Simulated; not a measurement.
**LiNbO3 (R3c): band gap by G0W0 on PBE**

How far does one-shot GW move the PBE gap of LiNbO3 (R3c)?

Main program and level: unnamed code; PBE, then G0W0 on it, plane waves, PAW.

## (1) The starting structure

Symmetry: R3c, No. 161, trigonal system. The conventional cell has a = 5.152 Å, b = 5.152 Å, c = 13.869 Å, α = 90.00°, β = 90.00°, γ = 120.00°. Nearest to Li lie 6 O at 2.07 to 2.24 Å. Nearest to Nb lie 6 O at 1.88 to 2.13 Å. Nearest to O lie 2 Nb at 1.88 to 2.13 Å and 2 Li at 2.07 to 2.24 Å. Farther neighbours and most contacts between anions are not listed.

The cell and positions come from the Crystallography Open Database and are kept as given unless a step says otherwise. The default PAW set here is soft_2. Its files were made with PBE.

## (2) The PBE band structure

Levels along a band path and on the mesh show where this functional puts the band edges.

This step: DFT, PBE, plane waves, PAW.

input.yaml

```yaml
crystal:
  lattice:
    - [2.5758, 1.4871388234, 4.623]
    - [-2.5758, 1.4871388234, 4.623]
    - [0.0, -2.9742776468, 4.623]
  atoms:
    - { symbol: Li, position: [0.2815, 0.2815, 0.2815] }
    - { symbol: Li, position: [0.7815, 0.7815, 0.7815] }
    - { symbol: Nb, position: [5.5e-05, 5.5e-05, 5.5e-05] }
    - { symbol: Nb, position: [0.500055, 0.500055, 0.500055] }
    - { symbol: O, position: [0.11231, 0.35836, 0.71959] }
    - { symbol: O, position: [0.71959, 0.11231, 0.35836] }
    - { symbol: O, position: [0.35836, 0.71959, 0.11231] }
    - { symbol: O, position: [0.21959, 0.85836, 0.61231] }
    - { symbol: O, position: [0.85836, 0.61231, 0.21959] }
    - { symbol: O, position: [0.61231, 0.21959, 0.85836] }
kpoints:
  mp_grid: { grid: [6, 6, 6] }
  band_path:
    path:
      - [[0.0, 0.0, 0.0], [-0.5, -0.5, -0.5], [-0.5, -0.23565315, -0.76434685]]
      - [[-0.23565315, 0.23565315, -0.5], [0.0, 0.0, -0.5], [0.0, 0.0, 0.0], [0.0, 0.36782657, -0.36782657]]
      - [[-0.36782657, 0.0, -0.63217343], [-0.5, 0.0, -0.5], [0.0, 0.0, 0.0]]
    npoints: 10
hamiltonian:
  xc: pbe
scf:
  occupations: { method: fermi_dirac, width: 0.02 }
  n_extra_bands: 7
output:
  eigenvalues: true
  forces: true
  stress: true
  write_density: true
  write_potential: true
  elf: true
  volumetric_format: npy
```

Command:

```console
$ dft run input.yaml --threads 3 --pin off --max-ram 92160MiB --backend cuda --events-out ev --progress --plain --runs-dir out --devices 1 --max-vram 13GiB
```

Numbers of over 12 decimals in the logs are rounded to 6 here.

Output:

```text
scf.n_extra_bands = 7 over 34 filled bands (N_el = 68.0): the run solves 41 bands
GPUs: using 1 of 1 available (devices: 1).
Engine: dft, x86_64-unknown-linux-gnu
Pseudopotentials: kind: paw
Pseudopotential: Li, paw, valence charge 3, recommended cutoff 420 eV (normal), Li.paw
Pseudopotential: Nb, paw, valence charge 13, recommended cutoff 420 eV (normal), Nb.paw
Pseudopotential: O, paw, valence charge 6, recommended cutoff 420 eV (normal), O.paw
Functional definition: PBE
  parameter kappa = 0.804
  parameter beta = 0.066725
  exchange = pbe_x(kappa = kappa, mu = beta*pi^2/3)
  correlation = pbe_c(beta = beta)
device memory: the entry about to start is reckoned to put 2.3 GiB on a device that reports 57.9 GiB free (of which the cap on the GPU budget leaves the run 13.0 GiB)
GPU FFT provider: cuFFT
GPU libraries: cuBLAS 13.8.2, cuFFT 12.4.0, cuSOLVER 12.3.4
Crystal: 10 atoms, lattice volume = 106.252 Å³
Basis set: ecut = 420 eV, 2091 PW (Γ), exchange–correlation on 80×80×80 points (8 copies of the dense FFT grid, shifted against one another)
Bands: 41, of which v1, the nominal top of the filled ones, is band 34 counted from 1 (33 counted from 0)
Symmetry: 6 space group operations
Space group: R3c (ITA 161), of the structure as read, at distance tolerance 4.7e-5 Å
k-points: 32 of 216 (time reversal used)
Non-local potential: Li, projectors of the file, l = 0: 3, l = 1: 2, l = 2: 1
Non-local potential: Nb, projectors of the file, l = 0: 3, l = 1: 2, l = 2: 2, l = 3: 1
Non-local potential: O, projectors of the file, l = 0: 2, l = 1: 2, l = 2: 1
PAW form: soft (Blöchl's): semilocal exchange-correlation on the pseudo side does not see the compensation charge
PAW one-centre angular grid: Li, 110 points (default); XC on 64 Gauss nodes
PAW one-centre angular grid: Nb, 590 points (default); XC on 64 Gauss nodes
PAW one-centre angular grid: O, 110 points (default); XC on 64 Gauss nodes
Initial density: superposition of atomic densities (neutral atoms: chi_scale 0, normalization atom), corrected by the library's trained network
Initial wavefunctions: pseudopotential atomic-orbital guess
GPU buffer pool allocated for 64000 grid points (all kernels)
GPU transforms: local potential and band sums: pruned to the plane-wave sphere, on 40×40×40
Functional: x = pbe(κ = 0.804, μ = 0.219515), c = pbe(β = 0.066725)
SCF iter   1: F=—  HF=-12929.440924 eV  |F-HF|=—  |Δ(HF+E_count)|=         —  Δρ=1.57e-3  dr2=8.91e-4  ethr=1.77e-3  ⟨swp⟩=6.1  Hψ=5258  notcnv=0
preconditioner: auto → Resta (q_TF=auto, 2.533 Å⁻¹)  ε∞=6.5  [insulator: Δε(μ)=3.601 eV  Ē_g=10.606 eV  σ=0.020 eV  W_gap=1.00  n_scr=26 (ndim 8)  ℏωp=25.0 eV  f_vac=0.019  D(μ)=0.00/eV (n_scr^D=0)  ε∞_Penn≈6.5]
SCF iter   2: F=—  HF=-12929.442585 eV  |F-HF|=—  |Δ(HF+E_count)|=   1.66e-3  Δρ=8.59e-4  dr2=2.57e-4  ethr=1.31e-6  ⟨swp⟩=2.1  Hψ=2664  notcnv=0  defer=3
SCF iter   3: F=—  HF=-12929.443342 eV  |F-HF|=—  |Δ(HF+E_count)|=   7.58e-4  Δρ=3.76e-4  dr2=1.07e-4  ethr=3.78e-7  ⟨swp⟩=2.0  Hψ=2048  notcnv=0  defer=3
SCF iter   4: F=—  HF=-12929.443298 eV  |F-HF|=—  |Δ(HF+E_count)|=   4.42e-5  Δρ=7.23e-5  dr2=6.33e-6  ethr=1.57e-7  ⟨swp⟩=2.0  Hψ=1805  notcnv=0  defer=3
SCF iter   5: F=—  HF=-12929.443342 eV  |F-HF|=—  |Δ(HF+E_count)|=   4.32e-5  Δρ=2.44e-5  dr2=8.95e-7  ethr=9.30e-9  ⟨swp⟩=2.2  Hψ=1991  notcnv=0  defer=3
SCF iter   6: F=-12929.443342 eV  HF=-12929.443342 eV  |F-HF|=8.59e-8  |Δ(HF+E_count)|=   8.36e-7  Δρ=8.80e-6  dr2=9.22e-8  ethr=1.47e-10  ⟨swp⟩=10.8  Hψ=10256  notcnv=0
SCF 1 converged in 6 iterations: F = -12929.443342 eV  dr2 = 9.22e-8
  greatest PAW one-centre occupation: 1.000 electrons in one spin orbital (limit 2), on the Li atom at site 1 (counted from 0), in its partial waves of l = 0
device memory: the entry about to start is reckoned to put 2.4 GiB on a device that reports 62.3 GiB free (of which the cap on the GPU budget leaves the run 13.0 GiB)
NSCF: frozen V_eff on 73 k-points
SCF converged after 6 iterations
Free energy (F): -12929.443342 eV
Harris-Foulkes:  -12929.443342 eV  (|F-HF|=8.59e-8)
Internal energy: -12929.443342 eV  (E = F + TS)
E sigma→0 (E₀):  -12929.443342 eV
Fermi energy:    9.053286 eV
--- Per-component energies (eV) ---
  E_band       = -522.711618
  E_kinetic    = 1888.345674
  E_local      = -4295.003107  (includes V_loc(G=0)·N_el)
  E_nonlocal   = 450.284477
  E_hartree    = 1453.598867
  E_xc         = -818.445332
  E_vxc        = -1022.313293  (∫ρ·V_xc dr)
  E_paw        = -7134.324353  (= ΣΔE_a)
  E_vpaw       = -451.233482  (= ΣTr[D̂ρ^β])
  E_aug_tail   = 0.014761  (compensation charges beyond the density's cutoff)
  E_ewald      = -4473.914330
  E_smearing   = -0.000000  (= −TS)
  E_closure    = -0.000000  (closes the sum)
  Σ components = -12929.443342   (vs F -12929.443342, Δ=0.00e0)
--- Forces (eV/Å), atoms counted from 1 ---
  atom   1  Li     0.00000000     0.00000000     0.00481850
  atom   2  Li     0.00000000     0.00000000     0.00481850
  atom   3  Nb     0.00000000     0.00000000    -0.08726838
  atom   4  Nb    -0.00000000     0.00000000    -0.08726838
  atom   5  O     -0.18833488     0.07343041     0.02750402
  atom   6  O      0.03057484    -0.19981800     0.02750402
  atom   7  O      0.15776004     0.12638759     0.02750402
  atom   8  O     -0.15776004     0.12638759     0.02750402
  atom   9  O      0.18833488     0.07343041     0.02750402
  atom  10  O     -0.03057484    -0.19981800     0.02750402
  max |Σ_I F_I| component: 1.24e-4 eV/Å
--- Stress (GPa, compression-positive) ---
        4.711225       0.000000       0.000000
        0.000000       4.711225       0.000000
        0.000000       0.000000       4.483271
  P = ⅓ Tr σ = 4.6352 GPa (46.352 kbar)
--- Band table (eV; the first three rows and the last of 32) ---
  k-point 0: bands = [... 30 lower, 6.5643, 6.7834, 7.2529, 7.2529, 10.8730, 10.8730, 11.3421, 12.4544, ... 3 higher]
  k-point 1: bands = [... 30 lower, 6.7523, 6.8378, 7.1206, 7.1740, 10.9214, 10.9307, 11.3382, 12.3639, ... 3 higher]
  k-point 2: bands = [... 30 lower, 6.7809, 6.9205, 7.0375, 7.1746, 10.9558, 11.1822, 11.6773, 11.9956, ... 3 higher]
  k-point 31: bands = [... 30 lower, 6.9415, 6.9415, 6.9415, 6.9415, 11.9261, 11.9261, 12.1249, 12.1249, ... 3 higher]
```

Run time: 6.5 s. Hardware: 1 × NVIDIA H100 80GB HBM3 (shared by 6 runs) with 3 threads of AMD EPYC 7R13 (Zen 3), shared host; peak memory 0.96 GiB; 6.2 s of CPU time.

The column dr2 measures how far the density is from self-consistency, as an energy; F and HF (Harris–Foulkes) agree once it is small.

Numbers from this step:

```yaml
pressure: 4.635 GPa
filled_bands: 34
gap: 3.584 eV
valence_top_at: k = (-0.150, -0.150, -0.150)
conduction_bottom_at: k = (-0.381, 0.000, -0.619)
least_direct_gap: 3.620 eV
```

Over mesh and path the gap is 3.584 eV, from k = (-0.150, -0.150, -0.150) to k = (-0.381, 0.000, -0.619). The least direct gap found is 3.620 eV, at k = Γ. On the 6×6×6 mesh alone the same run gives 3.608 eV, so that mesh misses an edge of PBE: 3.608 − 3.584 = +0.024 eV. The pressure in this cell is 5 GPa; the cell is kept.

Electronic bands along the path, in eV, zero at the top of the highest nominally filled band:

| point | band 31 | band 32 | band 33 | band 34 | band 35 | band 36 | band 37 | band 38 |
| --- | --- | --- | --- | --- | --- | --- | --- | --- |
| Γ | -0.70 | -0.48 | -0.01 | -0.01 | 3.61 | 3.61 | 4.08 | 5.19 |
| halfway | -0.63 | -0.42 | -0.03 | -0.03 | 4.03 | 4.03 | 4.24 | 5.14 |
| T | -0.32 | -0.32 | -0.32 | -0.32 | 4.66 | 4.66 | 4.86 | 4.86 |
| halfway | -0.57 | -0.57 | -0.26 | -0.26 | 4.32 | 4.32 | 4.82 | 4.82 |
| H2 | -0.57 | -0.57 | -0.26 | -0.26 | 3.94 | 3.94 | 4.77 | 4.77 |
| jump to H0 | -0.57 | -0.57 | -0.26 | -0.26 | 3.94 | 3.94 | 4.77 | 4.77 |
| halfway | -0.47 | -0.47 | -0.18 | -0.18 | 3.82 | 3.82 | 4.78 | 4.78 |
| L | -0.30 | -0.30 | -0.22 | -0.22 | 3.92 | 3.92 | 4.74 | 4.74 |
| halfway | -0.47 | -0.41 | -0.21 | -0.08 | 3.66 | 3.77 | 4.21 | 4.92 |
| Γ | -0.70 | -0.48 | -0.01 | -0.01 | 3.61 | 3.61 | 4.08 | 5.19 |
| halfway | -0.50 | -0.34 | -0.29 | -0.06 | 3.70 | 3.97 | 4.21 | 4.74 |
| S0 | -0.71 | -0.49 | -0.40 | -0.11 | 3.59 | 4.11 | 4.70 | 4.78 |
| jump to S2 | -0.71 | -0.49 | -0.40 | -0.11 | 3.59 | 4.11 | 4.70 | 4.78 |
| halfway | -0.72 | -0.59 | -0.43 | -0.15 | 3.62 | 4.17 | 4.64 | 4.77 |
| F | -0.71 | -0.65 | -0.47 | -0.19 | 3.70 | 4.19 | 4.63 | 4.68 |
| halfway | -0.70 | -0.37 | -0.30 | -0.09 | 3.68 | 4.16 | 4.26 | 4.73 |
| Γ | -0.70 | -0.48 | -0.01 | -0.01 | 3.61 | 3.61 | 4.08 | 5.19 |

Electrostatic potential energy in the ac plane of the conventional cell at fractional y = 0.000, with atoms of Li and Nb and O within 0.2 Å of it. With pseudopotentials it is smooth inside the atoms' cores, unlike the true potential.

Ten even steps from '_' (-51 eV) to '@' (13 eV), each cell a mean:
```
__..++**++**@@@@@@@@@@##--__
++##%%==::--##@@@@@@@@@@##**
@@@@@@%%####@@@@@@@@@@@@@@@@
@@@@@@@@@@@@@@@@@@@@@@@@@@@@
@@@@@@@@@@@@@@##++++%%@@@@@@
##%%@@@@@@@@@@++..::**@@@@##
==**%%@@@@@@@@%%####@@@@##==
**%%@@@@@@@@@@@@@@@@@@@@%%##
@@@@@@**++**@@@@@@@@@@@@@@@@
%%@@%%--..--%%@@@@@@@@@@@@@@
--++####**%%@@@@@@@@@@%%**==
____++%%@@@@@@@@@@@@@@##::__
__..++%%@@@@@@@@##++****--__
++##%%@@@@@@@@@@++::--####**
@@@@@@@@@@@@@@@@%%##%%@@@@@@
@@@@@@@@@@@@@@@@@@@@@@@@@@@@
@@@@@@@@**==**@@@@@@@@@@@@@@
##%%@@%%--..--%%@@@@@@@@@@##
==**%%@@%%**##@@@@@@@@@@##==
**%%@@@@@@@@@@@@@@@@@@@@%%##
@@@@@@@@@@@@@@@@%%++++%%@@@@
%%@@@@@@@@@@@@@@**::::**@@%%
--++##@@@@@@@@@@@@####%%**==
____++%%@@@@@@@@@@@@@@##::__
```
Columns run along a (5.2 Å; values clipped at the 3rd and 97th percentile), rows up along c (13.9 Å), edges of the conventional cell, whose origin can differ from the input's. Atoms in or near the plane, at fractional coordinates: Li at (0.00, 0.72), Li at (0.00, 0.22), Nb at (0.00, 0.00), Nb at (0.00, 0.50), O at (0.37, 0.27), O at (0.28, 0.60), O at (0.62, 0.77), O at (0.68, 0.10).

ELF in the ac plane of the conventional cell at fractional y = 0.000, with atoms of Li and Nb and O within 0.2 Å of it. It is the smooth field of the valence electrons, not physical close to the nuclei.

Ten even steps from '0' (0.01) to '9' (0.95), each cell a mean:
```
66467873000167
32586784000113
01577752000000
00122112442000
00000147777510
30000268568612
95000036777318
41144311221003
02687762000000
02776784000000
54367751000024
47412201343266
67300015887456
32110027867733
00000014677630
00013431122100
00378776200000
30487577300002
94157775100018
41002211244213
00000014788740
00000026866851
53100003677534
47424310121276
```
Columns run along a (5.2 Å), rows up along c (13.9 Å), edges of the conventional cell, whose origin can differ from the input's. Atoms in or near the plane, at fractional coordinates: Li at (0.00, 0.72), Li at (0.00, 0.22), Nb at (0.00, 0.00), Nb at (0.00, 0.50), O at (0.37, 0.27), O at (0.28, 0.60), O at (0.62, 0.77), O at (0.68, 0.10).

(Part 1 of 2 ends here.)

[Paths, hosts, dates, memory and timing lines, banners, echoed tables and standing remarks are left out of the program output.]

[Logs are printed without paths, hosts, clocks, repeated set-up lines and the standing remarks that a program may print on its own settings, such as how far it seeks lower states.]

[Runs of the session that timed out or met a known fault of the program may be left out.]

[Cells called generated may have been cut or substituted from an entry of the Crystallography Open Database or the Materials Project.]

[Hosts, paths, dates, database ids (printed as entryN), source tags and the programs' standing remarks are cut or masked in the printed files.]

[Where an RPA ε∞ is given, it is that of the G0W0 mesh and is not shown converged in it. Names of k-points follow the symmetry that the program found, which can be lower than the space group named. Band edges on a path are those of the sampled points; other points can move an edge, and change direct to indirect where valleys lie close.]

[Hybrid gaps are those of their k-mesh and are not shown converged in it.]
